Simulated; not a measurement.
**What other settings do to the phonons of Cu(111) slab, 3 layers**

Which inputs matter for the phonons of Cu(111) slab, 3 layers, and which break the run?

Main program and level: unnamed code; DFT PBEsol, scalar-relativistic, plane waves, PAW; PAW set soft_1.

**1. The structure**

The cell holds 3 atoms: 3 Cu. Its edges and angles: a = 2.470 Å, b = 2.470 Å, c = 32.137 Å, α = 90.0°, β = 90.0°, γ = 120.0°. It derives from Cu. Vacuum lies along c.

**2. Modes at Γ**

The cell comes from relaxations at this level that are not shown. The zone centre comes first: it holds the modes that light can see, as far as symmetry allows. No field response is asked, since the mesh shows no gap.

Contents of input.yaml:

```yaml
crystal:
  lattice:
    - [2.4703812853, 0.0, 0.0]
    - [-1.2351906426, 2.1394129501, 0.0]
    - [0.0, 0.0, 32.1369403581]
  atoms:
    - { symbol: Cu, position: [0.0, 0.0, 0.2028439892] }
    - { symbol: Cu, position: [0.3333333333, 0.6666666667, 0.2671142587] }
    - { symbol: Cu, position: [0.6666666667, 0.3333333333, 0.3313845282] }
  periodic: [true, true, false]
kpoints:
  mp_grid: { grid: [18, 18, 1] }
hamiltonian:
  xc: pbesol
  pseudopotentials: { kind: paw, paw: { folder: soft_1 }, xc_functional: pbe }
scf:
  occupations: { method: methfessel_paxton, width: 0.2 }
output:
  eigenvalues: true
phonons:
  method: dfpt
```

On the command line:

```
$ dft run input.yaml --threads 4 --pin off --max-ram 16384MiB --backend cpu --events-out ev --progress --plain --runs-dir out
```

Numbers of over 12 decimals in the logs are rounded to 6 here.

The program printed:

```text
Warning: crystal.symmetry: narrowed to the stabiliser of the run's FFT grids — unitary ops 12 → 6. A phonons.method: dfpt run fills in the rows of the dynamical matrix that it does not solve by its symmetry operations, which is exact only for operations that map its FFT grids onto themselves: filled in by any other, the frequencies could depend on the order in which like atoms are typed, or, by more than the grids' own error, on where the crystal sits among the grids' points. Excluded: 6 operations. The run can therefore solve more perturbations, solve them on more k-points, or both, and cost more. [rest of the remark cut]
Engine: dft, aarch64-unknown-linux-gnu
Pseudopotentials: kind: paw
Pseudopotential: Cu, paw, valence charge 19, recommended cutoff 420 eV (normal), soft_1/Cu.paw
Functional definition: PBEsol
  exchange = pbesol_x
  correlation = pbesol_c
Crystal: 3 atoms, lattice volume = 169.849 Å³
Basis set: ecut = 420 eV, 3209 PW (Γ), exchange–correlation on 36×36×432 points (8 copies of the dense FFT grid, shifted against one another)
Bands: 35, of which v1, the nominal top of the filled ones, is band 29 counted from 1 (28 counted from 0)
Symmetry: 12 space group operations
k-points: 91 of 324 (irreducible under 2 space group operations, time reversal used)
Non-local potential: Cu, projectors of the file, l = 0: 3, l = 1: 2, l = 2: 3, l = 3: 1
PAW form: soft (Blöchl's): semilocal exchange-correlation on the pseudo side does not see the compensation charge
PAW frozen core: Cu, regenerated for the run's functional, and the local potential with it (the file was generated under x = pbe(κ = 0.804, μ = 0.219515), c = pbe(β = 0.066725))
PAW one-centre angular grid: Cu, 590 points (default); XC on 64 Gauss nodes
Initial density: superposition of atomic densities (neutral atoms: chi_scale 0, normalization atom)
Initial wavefunctions: pseudopotential atomic-orbital guess
Functional: x = pbesol(κ = 0.804, μ = 0.123457), c = pbesol(β = 0.046)
SCF iter   1: F=—  HF=-19768.230943 eV  |F-HF|=—  |Δ(HF+E_count)|=         —  Δρ=1.30e-1  dr2=1.70e1  ethr=3.10e-3  ⟨swp⟩=13.7  Hψ=22593  notcnv=0
preconditioner: auto → LDOS  [metal: Δε(μ)=0.066 eV  Ē_g=8.071 eV  σ=0.200 eV  W_gap=0.27  n_scr=22 (ndim 8)  ℏωp=16.4 eV  f_vac=0.758  D(μ)=1.38/eV (n_scr^D=12)  β→1.0]
SCF iter   2: F=—  HF=-19785.596370 eV  |F-HF|=—  |Δ(HF+E_count)|=    1.74e1  S|Δr|=    0.00e0  Δρ=2.52e-1  dr2=5.71e1  ethr=3.10e-3  ⟨swp⟩=4.4  Hψ=11419  notcnv=0  defer=128  recentre
SCF iter   3: F=—  HF=-19765.455666 eV  |F-HF|=—  |Δ(HF+E_count)|=    2.01e1  S|Δr|=    0.00e0  Δρ=3.79e-2  dr2=1.59e0  ethr=3.10e-3  ⟨swp⟩=4.6  Hψ=10436  notcnv=0  defer=140
SCF iter   4: F=—  HF=-19765.236097 eV  |F-HF|=—  |Δ(HF+E_count)|=   2.20e-1  S|Δr|=    0.00e0  Δρ=1.11e-2  dr2=1.31e-1  ethr=2.79e-3  ⟨swp⟩=2.7  Hψ=6409  notcnv=0  defer=141
SCF iter   5: F=—  HF=-19765.208384 eV  |F-HF|=—  |Δ(HF+E_count)|=   2.77e-2  S|Δr|=    0.00e0  Δρ=4.54e-3  dr2=3.30e-2  ethr=2.29e-4  ⟨swp⟩=3.0  Hψ=6880  notcnv=0  defer=141
SCF iter   6: F=—  HF=-19765.209680 eV  |F-HF|=—  |Δ(HF+E_count)|=   1.30e-3  S|Δr|=    0.00e0  Δρ=1.61e-3  dr2=5.54e-3  ethr=5.79e-5  ⟨swp⟩=2.0  Hψ=4290  notcnv=0  defer=141
SCF iter   7: F=—  HF=-19765.210602 eV  |F-HF|=—  |Δ(HF+E_count)|=   9.22e-4  S|Δr|=    0.00e0  Δρ=4.39e-4  dr2=2.85e-4  ethr=9.72e-6  ⟨swp⟩=2.8  Hψ=5319  notcnv=0  defer=141
SCF iter   8: F=—  HF=-19765.210633 eV  |F-HF|=—  |Δ(HF+E_count)|=   3.15e-5  S|Δr|=    0.00e0  Δρ=1.66e-4  dr2=3.53e-5  ethr=5.01e-7  ⟨swp⟩=3.2  Hψ=6105  notcnv=0  defer=141
SCF iter   9: F=—  HF=-19765.210636 eV  |F-HF|=—  |Δ(HF+E_count)|=   2.67e-6  S|Δr|=    0.00e0  Δρ=8.79e-5  dr2=1.31e-5  ethr=6.19e-8  ⟨swp⟩=2.9  Hψ=5794  notcnv=0  defer=141
SCF iter  10: F=—  HF=-19765.210641 eV  |F-HF|=—  |Δ(HF+E_count)|=   5.31e-6  S|Δr|=    0.00e0  Δρ=5.30e-5  dr2=3.81e-6  ethr=2.30e-8  ⟨swp⟩=2.4  Hψ=4711  notcnv=0  defer=141
SCF iter  11: F=—  HF=-19765.210649 eV  |F-HF|=—  |Δ(HF+E_count)|=   8.02e-6  S|Δr|=    0.00e0  Δρ=8.23e-6  dr2=1.03e-7  ethr=6.68e-9  ⟨swp⟩=2.8  Hψ=5114  notcnv=0  defer=141
SCF iter  12: F=—  HF=-19765.210649 eV  |F-HF|=—  |Δ(HF+E_count)|=   1.06e-7  S|Δr|=    0.00e0  Δρ=1.79e-6  dr2=2.10e-9  ethr=1.81e-10  ⟨swp⟩=3.1  Hψ=6695  notcnv=0  defer=141
SCF iter  13: F=—  HF=-19765.210649 eV  |F-HF|=—  |Δ(HF+E_count)|=   4.42e-8  S|Δr|=    0.00e0  Δρ=2.81e-7  dr2=7.55e-11  ethr=3.69e-12  ⟨swp⟩=3.6  Hψ=7497  notcnv=0  defer=141
SCF iter  14: F=—  HF=-19765.210649 eV  |F-HF|=—  |Δ(HF+E_count)|=   2.37e-9  S|Δr|=    0.00e0  Δρ=4.44e-7  dr2=1.83e-10  ethr=1.00e-12  ⟨swp⟩=20.7  Hψ=26192  notcnv=0
SCF iter  15: F=-19765.210649 eV  HF=-19765.210649 eV  |F-HF|=2.33e-10  |Δ(HF+E_count)|=   1.59e-9  S|Δr|=    0.00e0  Δρ=7.54e-8  dr2=3.37e-12  ethr=1.00e-12  ⟨swp⟩=9.7  Hψ=21625  notcnv=0
SCF 1 converged in 15 iterations: F = -19765.210649 eV  dr2 = 3.37e-12
  greatest PAW one-centre occupation: 1.000 electrons in one spin orbital (limit 2), on the Cu atom at site 2 (counted from 0), in its partial waves of l = 0
DFPT response loops at Γ: preconditioner auto → none (partly filled bands, converged f_vac=0.760); β = 0.50; Broyden in place of MSR1
SCF converged after 15 iterations
Stability not checked: this state was not tested for a lower state beside it, because cold or Methfessel-Paxton smearing, or corrected tetrahedra, fill the levels in a way that the test cannot read (fill_not_monotonic; see scf.lower_state_search)
Free energy (F): -19765.210649 eV
Harris-Foulkes:  -19765.210649 eV  (|F-HF|=2.33e-10)
Internal energy: -19765.200276 eV  (E = F + TS)
E sigma→0 (E₀):  -19765.208056 eV
Entropy (-TS):   -0.010373 eV (-3.458 meV/atom)
Fermi energy:    -4.986061 eV
--- Per-component energies (eV) ---
  E_band       = -2316.075611
  E_kinetic    = 788.409396
  E_local      = -350168.373148  (includes V_loc(G=0)·N_el)
  E_nonlocal   = 2676.139896
  E_hartree    = 173438.900025
  E_xc         = -205.448358
  E_vxc        = -266.235146  (∫ρ·V_xc dr)
  E_paw        = -5338.309540  (= ΣΔE_a)
  E_vpaw       = -2223.819352  (= ΣTr[D̂ρ^β])
  E_aug_tail   = 0.002986  (compensation charges beyond the density's cutoff)
  E_ewald      = 159042.859859
  E_core_change = 0.618608  (= ΣΔE_core)
  E_smearing   = -0.010373  (= −TS)
  E_closure    = -0.000000  (closes the sum)
  Σ components = -19765.210649   (vs F -19765.210649, Δ=0.00e0)
--- Band table (eV; the first three rows and the last of 91) ---
  k-point 0: bands = [... 25 lower, -6.8811, -6.8811, -6.7304, -6.6674, -6.6674, -5.4158, -0.5455 (-0.5488°), -0.1759 (-0.2002°), ... 2 higher]
  k-point 1: bands = [... 25 lower, -7.1034, -6.8839, -6.8389, -6.6675, -6.4401, -5.1174, -0.4576 (-0.4607°), -0.0729 (-0.0974°), ... 2 higher]
  k-point 2: bands = [... 25 lower, -7.2496, -7.0437, -6.8945, -6.6675, -6.0404, -4.4613, -0.1942 (-0.1967°), 0.2357 (0.2107°), ... 2 higher]
  k-point 90: bands = [... 25 lower, -6.6908, -6.5604, -4.9041, -3.7672, -1.3196, 1.7508, 2.3427, 3.5243, ... 2 higher]
  ° read free of the cell's end (the report's vacuum.weakly_bound_levels)
--- Phonons (Γ-DFPT): 6 representative perturbations + reference, on 91 of 324 k-points (Σ response iterations 28) ---
  ASR residual: 5.789e-5 → 0.000e0 eV/Å²; symmetrization residual: 2.062e-5 eV/Å²
  The last average, over the group as it would stand without the narrowing to the FFT grids, took up to 8.164e-7 eV/Å² of the zone centre's force constants
  ASR residual per site (eV/Å²): 5.71e-5 4.01e-5 5.79e-5
  Γ frequencies (cm⁻¹): 0.00 0.00 0.00 53.51 53.51 101.91 101.91 138.40 232.03
  non-analytic LO–TO correction: not included (Born effective charges unavailable; polar crystals: no LO–TO splitting at Γ)
```

Elapsed: 93 s, on 4 threads of Arm Neoverse V2, shared host; peak memory 1.6 GiB.

This step gave:

| Quantity | Value |
| --- | --- |
| gap on the k-mesh | 0 eV |
| sum-rule residual before enforcement | 5.79e-5 eV/Å² |
| point group | -3m |
| area per atom | 1.762 Å² |
| highest optical mode at the zone centre (no LO-TO term) | 232.0 cm⁻¹ |
| lowest optical zone-centre mode | 53.51 cm⁻¹ |

Patterns of degenerate modes are one choice out of their space. Modes at Γ:

```
mode  frequency (cm⁻¹)  symmetry
   1               0.0  acoustic
   2               0.0  acoustic
   3               0.0  acoustic
   4              53.5        Eg
   5              53.5        Eg
   6             101.9        Eu
   7             101.9        Eu
   8             138.4       A1g
   9             232.0       A2u
```

Displacements in mode 5 (53.5 cm⁻¹), the largest set to 1:
```
Cu1  0.00  1.00  0.00
Cu2  0.00  0.00  0.00
Cu3  0.00 -1.00  0.00
```

Displacements in mode 9 (232.0 cm⁻¹), the largest set to 1:
```
Cu1  0.00  0.00 -0.50
Cu2  0.00  0.00  1.00
Cu3  0.00  0.00 -0.50
```

Before it was imposed, the acoustic sum rule was missed by 5.8e-5 eV/Å². Small misses are needed for a sound result but don't prove that mesh and cutoff are converged. The lowest optical mode is real, 53.5 cm⁻¹.

**3. The dispersion**

Stability and thermal properties need the whole zone. Linear response on a 6×6×1 q mesh gives force constants as far as a supercell of that size would.

input.yaml, as its differences from that of step 2:

```diff
@@ -21 +21,10 @@
   method: dfpt
+  qmesh: [6, 6, 1]
+  temperatures: { t_max: 1000, t_step: 50 }
+  qpath:
+    path:
+      - [0.0, 0.0, 0.0]
+      - [0.5, 0.0, 0.0]
+      - [0.33333333, 0.33333333, 0.0]
+      - [0.0, 0.0, 0.0]
+    npoints: 10
```

The program printed:

```text
[...]
Crystal: 3 atoms, lattice volume = 169.849 Å³
Basis set: ecut = 420 eV, 3209 PW (Γ), exchange–correlation on 36×36×432 points (8 copies of the dense FFT grid, shifted against one another)
Bands: 35, of which v1, the nominal top of the filled ones, is band 29 counted from 1 (28 counted from 0)
Symmetry: 12 space group operations
k-points: 37 of 324 (irreducible under 6 space group operations, time reversal used)
[...]
SCF iter   1: F=—  HF=-19768.230921 eV  |F-HF|=—  |Δ(HF+E_count)|=         —  Δρ=1.30e-1  dr2=1.70e1  ethr=3.10e-3  ⟨swp⟩=13.5  Hψ=9066  notcnv=0
[...]
SCF iter  15: F=-19765.210649 eV  HF=-19765.210649 eV  |F-HF|=2.55e-11  |Δ(HF+E_count)|=  6.00e-10  S|Δr|=    0.00e0  Δρ=5.40e-8  dr2=2.49e-12  ethr=1.00e-12  ⟨swp⟩=9.5  Hψ=7462  notcnv=0
SCF 1 converged in 15 iterations: F = -19765.210649 eV  dr2 = 2.49e-12
[...]
phonons: the bands overlap, so this run is a metal and interpolates without the dipole-dipole term. If the crystal is really an insulator or semiconductor, its LO-TO splitting is missing
NSCF: frozen V_eff on 37 k-points
WARN: eigensolver did not converge (k=7): 1 band(s) unlocked after 2 eigensolves, warm-restarted (20 sweeps on the last) at ethr=2.82e-12 eV (storage-precision floor; scheduled 1.00e-12 eV) (lowest unlocked band 34, counted from 0; max residual 1.07e-4 eV among the unlocked bands, 1.07e-4 eV over every band; other slots of this pass that fall short are told together in one closing line; warning suppressed until the next SCF loop or pass starts)
WARN: eigensolver did not converge in 6 slots of this pass, the one above among them; of largest residual over every band (k=22): 1 band(s) unlocked (lowest unlocked band 34, counted from 0; max residual 2.41e-4 eV among the unlocked bands, 2.41e-4 eV over every band); of lowest unlocked band (k=7): band 34
[...]
DFPT response loops at q = (0, 0, 0) (fractional): preconditioner auto → none (partly filled bands, converged f_vac=0.760); β = 0.50; Broyden in place of MSR1
[...]
SCF converged after 15 iterations
[...]
Free energy (F): -19765.210649 eV
[...]
Internal energy: -19765.200276 eV  (E = F + TS)
E sigma→0 (E₀):  -19765.208056 eV
Entropy (-TS):   -0.010373 eV (-3.458 meV/atom)
Fermi energy:    -4.986060 eV
[...]
--- Band table (eV; the first three rows and the last of 37) ---
  k-point 0: bands = [... 25 lower, -6.8811, -6.8811, -6.7304, -6.6674, -6.6674, -5.4158, -0.5455 (-0.5488°), -0.1759 (-0.2002°), ... 2 higher]
  k-point 1: bands = [... 25 lower, -7.1034, -6.8839, -6.8389, -6.6675, -6.4401, -5.1174, -0.4576 (-0.4607°), -0.0729 (-0.0974°), ... 2 higher]
  k-point 2: bands = [... 25 lower, -7.2496, -7.0437, -6.8945, -6.6675, -6.0404, -4.4613, -0.1942 (-0.1967°), 0.2357 (0.2107°), ... 2 higher]
  k-point 36: bands = [... 25 lower, -6.8054, -6.7705, -0.9842, -0.9842, -0.4733, 0.0683, 1.5342, 1.5342, ... 2 higher]
  ° read free of the cell's end (the report's vacuum.weakly_bound_levels)
--- Phonons (Γ-DFPT): 6 representative perturbations + reference (Σ response iterations 26) ---
  ASR residual: 1.223e-4 → 0.000e0 eV/Å²; symmetrization residual: 7.748e-6 eV/Å²
[...]
ASR residual per site (eV/Å²): 2.36e-5 1.22e-4 1.69e-5
  Γ frequencies (cm⁻¹): 0.00 0.00 0.00 53.51 53.51 101.91 101.91 138.40 232.03
--- Phonons (arbitrary-q DFPT): 7 irreducible q on the 6×6×1 mesh ---
  q = [0.0000, 0.0000, 0.0000] (star 1, of the zone-centre solve; hermiticity 1.85e-6, symmetrization 8.36e-11, taken by the last average 1.70e-7): -0.00 -0.00 0.00 53.51 53.51 101.91 101.91 138.40 232.03
  q = [0.0000, 0.1667, 0.0000] (star 6, 9 solved perturbations on 171 of 324 k-point pairs; hermiticity 3.97e-6, symmetrization 1.21e-9, taken by the last average 3.95e-6): 41.30 69.26 92.38 112.17 124.18 137.57 147.36 173.54 226.07
[...]
q = [0.1667, 0.1667, 0.0000] (star 6, 6 solved perturbations in 1485 linear systems a pass and spin channel, the states on 324 of 324 k-point pairs; hermiticity 1.65e-6, symmetrization 4.75e-10, taken by the last average 5.38e-7): 74.70 125.12 134.03 143.26 155.79 184.57 202.80 224.59 229.16
[...]
sum rule: each row above includes the acoustic sum rule's correction from the zone centre's row sums; it moved no ω² by more than (0.72 cm⁻¹)²
  mesh force constants: q→R imaginary residual 1.25e-18; ASR residual 1.223e-4 → 0.000e0 eV/Å²; symmetrization residual 3.553e-15 eV/Å²
  interpolated dispersion: 31 rows × 9 modes
  density of states and harmonic sums: on the 30×30×1 q-mesh, interpolated from the force constants of a 6×6×1 supercell (no non-analytic term)
  largest difference from the sums on the solved wave vectors: F 2.47e-2 eV, S 3.16e-5 and C_V 6.89e-6 eV/K
  zero-point energy: 0.094375 eV/cell   skipped modes (ω ≤ 0): 3   left out of the sums: 3.70e-4 of the cell's modes: C_V's classical limit lies that fraction below 3 k_B per atom; for a crystal, a wire or a layer, F and S can be off by more, and a phonons.interpolated_qmesh denser along its periods is the remedy for the sampling
```

The job ended after 22 min (4 threads; peak memory 3.5 GiB; 85 min of CPU time).

Numbers from this step:

- sum-rule residual before enforcement: 1.22e-4 eV/Å²
- lowest frequency on the path: 0 cm⁻¹
- highest frequency on the path or at a solved wavevector: 279 cm⁻¹
- mean frequency: 169.3 cm⁻¹
- lowest mode on the q mesh (acoustic modes at Γ apart): 41.3 cm⁻¹
- zero-point energy per atom: 31.46 meV
- heat capacity at 300 K: 23.48 J/(mol atoms K)
- vibrational entropy at 300 K: 32.81 J/(mol atoms K)

Frequencies (cm⁻¹) solved at each irreducible wavevector; negative means imaginary. Frequencies by wavevector, by row:

```
q in reciprocal lattice units  star  mode 1  mode 2  mode 3  mode 4  mode 5  mode 6  mode 7  mode 8  mode 9
                        0 0 0     1       0       0       0    53.5    53.5   101.9   101.9   138.4     232
                   0 0.1667 0     6    41.3    69.3    92.4   112.2   124.2   137.6   147.4   173.5   226.1
                   0 0.3333 0     6    88.1   121.7   131.6   139.1   158.1   181.7   226.6   240.3   249.5
                     0 -0.5 0     3   113.2   139.2   142.2   157.8     172   176.6   253.8   260.7     279
              0.1667 0.1667 0     6    74.7   125.1     134   143.3   155.8   184.6   202.8   224.6   229.2
              0.1667 0.3333 0    12   113.7   133.1   165.2   170.8     184   198.3   238.9   248.2   263.6
              0.3333 0.3333 0     2   134.8   134.8   158.2   215.5   215.5   217.1   231.3   243.1   243.1
```

Symmetry leaves 7 wavevectors to solve. The lowest mode among them, the acoustic zeros apart, lies at q = (0, 0.167, 0) and is real, 41.3 cm⁻¹.

(Part 1 of 2 ends here.)

[Logs are printed without paths, hosts, clocks, repeated set-up lines and the standing remarks that a program may print on its own settings, such as how far it seeks lower states.]

[Hosts, paths, dates, database ids (printed as entryN), source tags and the programs' standing remarks are cut or masked in the printed files.]
